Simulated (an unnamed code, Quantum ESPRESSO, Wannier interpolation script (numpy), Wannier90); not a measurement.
# Do two codes agree on the Hall response of 2H MnSe2 monolayer?, part 2 of 3

The same cell of 2H MnSe2 monolayer goes through two programs. Which numbers are robust?

unnamed code, and Quantum ESPRESSO with Wannier90; PBE, plane waves, spinors with spin–orbit coupling; Wannier interpolation.

So far. Step 5 (Topological invariants): The lowest 47 bands and the next ones touch, or come too close for this mesh to tell, so no index of the whole zone is read. Step 6 (Overlaps and projections): The run wrote the overlaps, projections and energies for the next step.

### Step 7. Sums over the zone

Level of this step: Wannier interpolation of PBE plane-wave DFT on spinors with spin-orbit coupling, norm-conserving fully relativistic potentials; rigid bands, intrinsic parts; majority spin along the axis (Wannier interpolation script (numpy)).

The Berry curvature peaks sharply where spin–orbit coupling splits states near the Fermi energy, so the sum is repeated on finer meshes, and a temperature smooths the occupation step.

A script picks the subspace from the projections, lowers the spread by a short descent, and takes spin and orbital operators from the orthonormalised projections. Pairs of states closer than 0.02 eV are damped in the spin and orbital sums (the key broadening serves the optics alone). Meshes are rounded to multiples of the Wannier mesh, and the results are averaged over the point group, which imposes its zeros and equalities. The tops of the windows are set anew from the energies on the Wannier mesh. The cell holds 16.4 Å along the normal, vacuum included. Logs give S/cm of that cell; tables and results give the sheet's conductance, and components with a current or field along the normal have no meaning. The axis is that of the majority spin, which the programs print as a positive magnetization.

berry.in

```
seed = w
model = projections
fermi_energy = 1.15405
temperature = 100
threads = 4
electrons = 19
moments = -0.000 -0.000 2.360  0.000 -0.000 -0.095  -0.000 0.000 -0.095
meshes = 55 55 1  120 120 1  180 180 1
reduce_mesh = true
outer_window = -13.89 11.99
frozen_window = -13.89 4.15
subspace_iterations = 15
spread_steps = 150
start = atomic
broadening = 0.05
plane = -0.5 -0.5 -0.0  1 0 0  0 1 0
plane_points = 61
node_window = 0.2
node_mesh = 14
tight_binding_limit = true
bands_file = bands.tsv
path = 0 0 0  0.5 0 0  0.33333333 0.33333333 0  0 0 0
check_window = 1.5
```

Run with:

```sh
> python berry.py berry.in
```

The program printed:

```text
Wannier interpolation of Berry-phase quantities

 bands 76, functions 28, k-points 25 (5 5 1), neighbours 8
 states in the outer window: 44 to 47; frozen: 26 to 26
 subspace: Omega_I = 31.6637 A^2 after 15 iterations; least singular value of the projections 3.06e-01; spread descent 150 steps; share on the trial orbitals 0.9816
 total spread 38.7202 A^2
   n      centre (A)                     spread (A^2)
   1    0.0001    0.0061    8.1752     3.7812
   2    0.0002    0.0211    8.1751     4.2243
   3    0.0002    0.0027    8.1754     0.6703
   4   -0.0001    0.0076    8.1751     1.0026
   5   -0.0001   -0.0051    8.1750     0.6568
   6    0.0000   -0.0095    8.1750     0.8033
[...]
sums are averaged over 12 operations of the point group (6 with time reversal)
 Fermi level of the model for 19 electrons at 100 K: 1.1435 eV (-11 meV from the typed one)

 bands on the path within 1.5 eV of the Fermi level: miss against the run's own, r.m.s. 15.7 meV, largest 63 meV (522 levels)
 model ready after 4 s

 anomalous Hall conductivity at the Fermi level (S/cm)
   mesh            T = 0: yz          zx          xy    |  T: yz          zx          xy       seconds   points summed
   55   55    1          0.0         0.0       -39.1  |         0.0         0.0       -33.9       1.0      3025
  120  120    1          0.0         0.0       -32.9  |         0.0         0.0       -42.0       0.9      2725
  180  180    1          0.0         0.0       -32.9  |         0.0         0.0       -34.2       1.8      5875
 mesh 55 55 1: spin Hall z:xy x:yz y:zx       0.4       2.0       0.9; orbital     332.6    -128.8      31.4; Nernst   0.000   0.000   0.034
 mesh 120 120 1: spin Hall z:xy x:yz y:zx       0.5       1.9       0.8; orbital     331.5    -128.6      31.5; Nernst   0.000   0.000   0.100
 mesh 180 180 1: spin Hall z:xy x:yz y:zx       0.4       1.8       0.9; orbital     331.5    -128.3      31.5; Nernst   0.000   0.000   0.040
 without the off-diagonal position elements, mesh 120 120 1, at T:         0.0         0.0       -41.2
 largest part removed by the averaging on the shifted mesh 55 55 1 (noise of model and mesh): ahc 0, shc 37, ohc 16

 at the Fermi level, T = 100 K: states below 19.000, density of states 2.713 /eV a cell
 anomalous Nernst conductivity yz zx xy (A/(m K)):     0.000     0.000     0.040
 plasma energies xx yy zz (eV):    2.267    2.267    0.000
 spin moment of the model (muB):    0.000    0.000    2.261
 orbital moment about the atoms (muB):   0.0000   0.0000   0.0843
 spin Hall conductivity ((hbar/e) S/cm); rows current, columns field
   x         0.0        0.0        0.0
             0.0        0.0        1.8
             0.0       -0.9        0.0
   y         0.0        0.0       -1.8
             0.0        0.0        0.0
             0.9        0.0        0.0
   z         0.0        0.4        0.0
            -0.4        0.0        0.0
             0.0        0.0        0.0
 orbital (atom-centred) Hall conductivity ((hbar/e) S/cm); rows current, columns field
   x         0.0        0.0        0.0
             0.0        0.0     -128.3
             0.0      -31.5        0.0
   y         0.0        0.0      128.3
             0.0        0.0        0.0
            31.5        0.0        0.0
   z         0.0      331.5        0.0
          -331.5        0.0        0.0
             0.0        0.0        0.0
[...]
curvature map on 61 x 61 points: largest |Omega| x y z (A^2)       26.8       31.3     6117.3

 touching points of neighbouring bands within 0.2 eV: 0 found (0 s; the search isn't exhaustive)
    k (fractional)              lower band  E-EF (eV)  Chern number

 done after 10 s
```

Wall time 9.9 s (4 threads of Arm Neoverse V2, shared host); peak memory 0.14 GiB.

The model follows the run's bands within 1.5 eV of the Fermi energy to 16 meV r.m.s. and 63 meV at worst, inside the 50 and 400 meV that were set as limits.

On the meshes from coarse to fine the Hall conductance at 100 K reads -0.143, -0.177 and -0.144 e²/h. The last step changes it by about 23 %, so the sum is not converged.

On the meshes from coarse to fine the spin Hall component z:xy at 100 K reads 0.002, 0.002 and 0.002 (hbar/e) e²/h. The value is small.

T = 100 K, mesh [180, 180, 1]. Table of anomalous Hall conductivity, xy by shift of the Fermi energy, zero at the neutral filling:

```tsv
shift of the Fermi energy (eV)	anomalous Hall conductivity, xy (e²/h)
-1.50	-0.203
-1.40	0.371
-1.35	0.512
-1.25	0.533
-1.20	0.149
-1.10	-0.005
-1.00	0.019
-0.95	0.032
-0.85	0.05
-0.75	-0.038
-0.70	-0.112
-0.60	-0.038
-0.55	0.006
-0.45	0.019
-0.35	0.003
-0.30	-0.007
-0.20	-0.052
-0.10	-0.079
-0.05	-0.116
0.00	-0.144
0.05	-0.149
0.10	-0.247
0.20	-0.366
0.30	0.577
0.35	0.06
0.45	-0.299
0.55	-0.31
0.60	-0.343
0.70	-0.409
0.75	-0.445
0.85	-0.53
0.95	-0.635
1.00	-0.696
1.10	-0.847
1.20	-0.868
1.25	-0.249
1.35	-1.60
1.40	-1.13
1.50	0.528
```

T = 100 K, mesh [180, 180, 1]. Table of spin Hall conductivity, z:xy by shift of the Fermi energy, zero at the neutral filling:

shift of the Fermi energy (eV), spin Hall conductivity, z:xy ((hbar/e) e²/h) and a bar from the least value:
```
    -1.50      0.211 ##############
    -1.35      0.364 ###################
    -1.20      0.176 #############
    -1.05      0.011 #######
    -0.95     -0.002 #######
    -0.80     -0.003 #######
    -0.65      0.045 ########
    -0.50     -0.002 #######
    -0.35      0.007 #######
    -0.20      0.007 #######
    -0.05      0.005 #######
     0.00      0.002 #######
     0.05      0.008 #######
     0.20     -0.210 
     0.35     -0.014 ######
     0.50      0.142 ############
     0.65      0.196 #############
     0.80      0.249 ###############
     0.95      0.322 ##################
     1.05      0.370 ###################
     1.20      0.422 #####################
     1.35      0.625 ############################
     1.50      0.695 ##############################
```

### Step 8. The state with spin–orbit coupling, Quantum ESPRESSO

The second program starts from the same cell and the same pattern of moments (typed as fractions of the valence charge, somewhat larger).

Starting order: parallel moments, majority spin along (0.00, 0.00, 1.00).

scf.in

```
&control
  calculation = 'scf', prefix = 'w', outdir = './tmp', pseudo_dir = './pseudo'
/
&system
  ibrav = 0, nat = 3, ntyp = 2
  ecutwfc = 82
  occupations = 'smearing', smearing = 'fd', degauss = 0.003675
  nbnd = 59
  noncolin = .true., lspinorb = .true.
  starting_magnetization(1) = 0.400, angle1(1) = 0.0000, angle2(1) = 0.0000
/
&electrons
  conv_thr = 1e-09, mixing_beta = 0.4, mixing_mode = 'plain', electron_maxstep = 100
/
CELL_PARAMETERS angstrom
 3.35277894 -0.00000000 0.00000000
 -1.67638947 2.90359173 0.00000000
 0.00000000 0.00000000 16.35000000
ATOMIC_SPECIES
 Mn 1.0 Mn.upf
 Se 1.0 Se.upf
ATOMIC_POSITIONS crystal
 Mn -0.00000000 -0.00000000 0.50000000
 Se 0.33333333 0.66666667 0.59283365
 Se 0.33333333 0.66666667 0.40716635
K_POINTS automatic
 7 7 1 0 0 0
```

Run with:

```sh
> OMP_NUM_THREADS=1 mpirun -n 4 pw.x -nk 4 -in scf.in > scf.out
```

The program printed:

```text
[excerpt: banner, timings and solver notes left out]
Program PWSCF v.7.5 starts
     bravais-lattice index     =            0
     lattice parameter (alat)  =       6.3358  a.u.
     unit-cell volume          =    1074.1250 (a.u.)^3
     number of atoms/cell      =            3
     number of atomic types    =            2
     number of electrons       =        47.00
     number of Kohn-Sham states=           59
[...]
Called by *egterg:
     Called by h_psi:
     General routines
     Parallel routines
=------------------------------------------------------------------------------=
   JOB DONE.
=------------------------------------------------------------------------------=
=------------------------------------------------------------------------------=
   JOB DONE.
=------------------------------------------------------------------------------=
[key lines of the parts left out:]
total magnetization       =    -0.00    -0.00     2.22 Bohr mag/cell
!    total energy              =    -702.73802138 Ry
the Fermi energy is     1.1540 ev
convergence has been achieved in  16 iterations
```

This step gave:

| Property | Result |
| --- | --- |
| Fermi energy | 1.154 eV |
| magnetization | 0, 0, 2.22 μB |
| absolute magnetization | 3.03 μB |

The run ends ferromagnetic, in the typed pattern.

### Step 9. States on the Wannier mesh

This interface needs every point of a uniform mesh, without symmetry, and many empty states for the outer window.

nscf.in

```
&control
  calculation = 'nscf', prefix = 'w', outdir = './tmp', pseudo_dir = './pseudo', verbosity = 'low'
/
&system
  ibrav = 0, nat = 3, ntyp = 2
  ecutwfc = 82
  occupations = 'smearing', smearing = 'fd', degauss = 0.003675
  nbnd = 122
  noncolin = .true., lspinorb = .true.
  starting_magnetization(1) = 0.400, angle1(1) = 0.0000, angle2(1) = 0.0000
  nosym = .true., noinv = .true.
/
&electrons
  conv_thr = 1e-09, mixing_beta = 0.4, mixing_mode = 'plain', electron_maxstep = 100, diago_full_acc = .true.
/
CELL_PARAMETERS angstrom
 3.35277894 -0.00000000 0.00000000
 -1.67638947 2.90359173 0.00000000
 0.00000000 0.00000000 16.35000000
ATOMIC_SPECIES
 Mn 1.0 Mn.upf
 Se 1.0 Se.upf
ATOMIC_POSITIONS crystal
 Mn -0.00000000 -0.00000000 0.50000000
 Se 0.33333333 0.66666667 0.59283365
 Se 0.33333333 0.66666667 0.40716635
K_POINTS crystal
25
 0.0000000000 0.0000000000 0.0000000000 0.04000000
 0.0000000000 0.2000000000 0.0000000000 0.04000000
 0.0000000000 0.4000000000 0.0000000000 0.04000000
 ... (the rest of the uniform mesh)
```

Run with:

```sh
> OMP_NUM_THREADS=1 mpirun -n 4 pw.x -nk 4 -in nscf.in > nscf.out
```

The program printed:

```text
[excerpt: banner, timings and solver notes left out]
[banner, memory and clock lines left out]
     bravais-lattice index     =            0
     lattice parameter (alat)  =       6.3358  a.u.
     unit-cell volume          =    1074.1250 (a.u.)^3
     number of atoms/cell      =            3
     number of atomic types    =            2
     number of electrons       =        47.00
     number of Kohn-Sham states=          122
     kinetic-energy cutoff     =      82.0000  Ry
     charge density cutoff     =     328.0000  Ry
[...]
16.1178  16.1266  16.1357  16.1510  16.3443  16.3739  16.3871  16.4098
    17.7794  17.8472  18.4623  18.5282  18.5489  18.5829  19.2375  19.2654
    19.3854  19.4860  19.6407  19.6620  19.8979  20.0319  20.3064  20.5054
    21.7328  21.7695  21.7798  21.8081  22.1360  22.1521  22.7426  22.7568
    23.3655  23.5056
     the Fermi energy is     1.1334 ev
     (compare with:     1.1540 eV, computed in scf)
     XML data file, pseudopotentials, collected wavefunctions
```

### Step 10. Overlaps, projections and spin matrices

Overlaps between neighbouring points give spreads and the position operator; the spin matrices serve the spin current.

pw2wan.in

```
&inputpp
  outdir = './tmp', prefix = 'w', seedname = 'w'
  write_mmn = .true., write_amn = .true., write_spn = .true., spn_formatted = .true.
/
```

Run with:

```sh
> OMP_NUM_THREADS=1 mpirun -n 4 pw2wannier90.x -in pw2wan.in > pw2wannier90.out
```

The program printed:

```text
[excerpt: banner, timings and solver notes left out]
[banner, memory and clock lines left out]
     Reading nscf_save data
     ./tmp/w.save/
     IMPORTANT: XC functional enforced from input :
     Exchange-correlation= PBE
                           (   1   4   3   4   0   0   0)
     Any further DFT definition will be discarded
     Please, verify this is what you really want
     Reading collected, re-writing distributed wavefunctions
      Spin CASE ( non-collinear )
  Wannier mode is: standalone
  -----------------
  *** Reading nnkp
  -----------------
[...]
0.000000    0.000000    2.438276  2  1  1    1.000000
[... cut ...]
  *** Compute  A projections
  Number of local k points =       25
  AMN calculated
  ---------------
  *** Compute  M
  ---------------
  Number of local k points =       25
  MMN calculated
  ------------------
  *** Compute  Spin
  ------------------
  Number of local k points =       25
  SPIN calculated
  *** Orbital terms are not computed
  *** SHC terms are not computed
  ----------------
  *** Write bands
  ----------------
  *** Plot info is not printed
  *** Parity info is not printed
  ------------
  *** Stop pp
  ------------
     Internal routines:
     Internal routines:
```

### Step 11. Wannier90

The subspace is chosen for smoothness across the zone with the frozen states kept; with no localisation steps the functions are the projections of the trial orbitals on that subspace.

w.win

```
num_wann = 28
num_bands = 94
exclude_bands = 1-28
dis_win_max = 21.83
dis_froz_max = 4.15
dis_num_iter = 40
dis_conv_tol = 1e-7
dis_mix_ratio = 0.8
num_iter = 0
conv_tol = 1e-6
conv_window = 4
num_print_cycles = 50
guiding_centres = true
spinors = true
spn_formatted = true
write_u_matrices = true
begin projections
f=-0.000000,-0.000000,0.500000:s;d
f=0.333333,0.666667,0.592834:s;p
f=0.333333,0.666667,0.407166:s;p
end projections
begin unit_cell_cart
ang
 3.35277894 -0.00000000 0.00000000
 -1.67638947 2.90359173 0.00000000
 0.00000000 0.00000000 16.35000000
end unit_cell_cart
begin atoms_frac
Mn -0.00000000 -0.00000000 0.50000000
Se 0.33333333 0.66666667 0.59283365
Se 0.33333333 0.66666667 0.40716635
end atoms_frac
mp_grid = 5 5 1
begin kpoints
 0.0000000000 0.0000000000 0.0000000000
 0.0000000000 0.2000000000 0.0000000000
 0.0000000000 0.4000000000 0.0000000000
 ... (the rest of the uniform mesh)
end kpoints
```

Run with:

```sh
> OMP_NUM_THREADS=1 mpirun -n 4 wannier90.x w > wannier90.out
```

The program printed:

```text
[excerpt: banners, tables of k-points and intermediate centres left out]
                                    SYSTEM
                                    ------
                              Lattice Vectors (Ang)
                    a_1     3.352779  -0.000000   0.000000
                    a_2    -1.676389   2.903592   0.000000
                    a_3     0.000000   0.000000  16.350000
                   Unit Cell Volume:     159.16890  (Ang^3)
                        Reciprocal-Space Vectors (Ang^-1)
                    b_1     1.874023   1.081968  -0.000000
[...]
 All done: wannier90 exiting
```

Wannier90's subspace iteration was stopped at its cap, which is common practice; the check of the interpolation is the first test of the model.

Read from the output:

```
gauge-invariant spread : 28.66 Å²
diagonal spread        : 0.03637 Å²
off-diagonal spread    : 10.34 Å²
total spread           : 39.03 Å²
```

Interpolated by postw90 (geninterp) along a path through the zone, the model misses the run's bands near the Fermi energy by 18 meV r.m.s. (62 meV at most).

(Part 2 of 3 ends here.)

[Logs and program files are shortened in this print: banners, set-up blocks, solver, clock and traceback lines can be left out without a mark of their own.]

[Logs are printed without paths, hosts, clocks, repeated set-up lines and the standing remarks that a program may print on its own settings, such as how far it seeks lower states.]

[Hosts, paths, dates, database ids (printed as entryN), source tags and the programs' standing remarks are cut or masked in the printed files.]

[Where a cell is said to come from a database of computed structures, the database is the Materials Project.]

[Lattice constants of own cells that a recipe calls measured were typed without a cited source.]
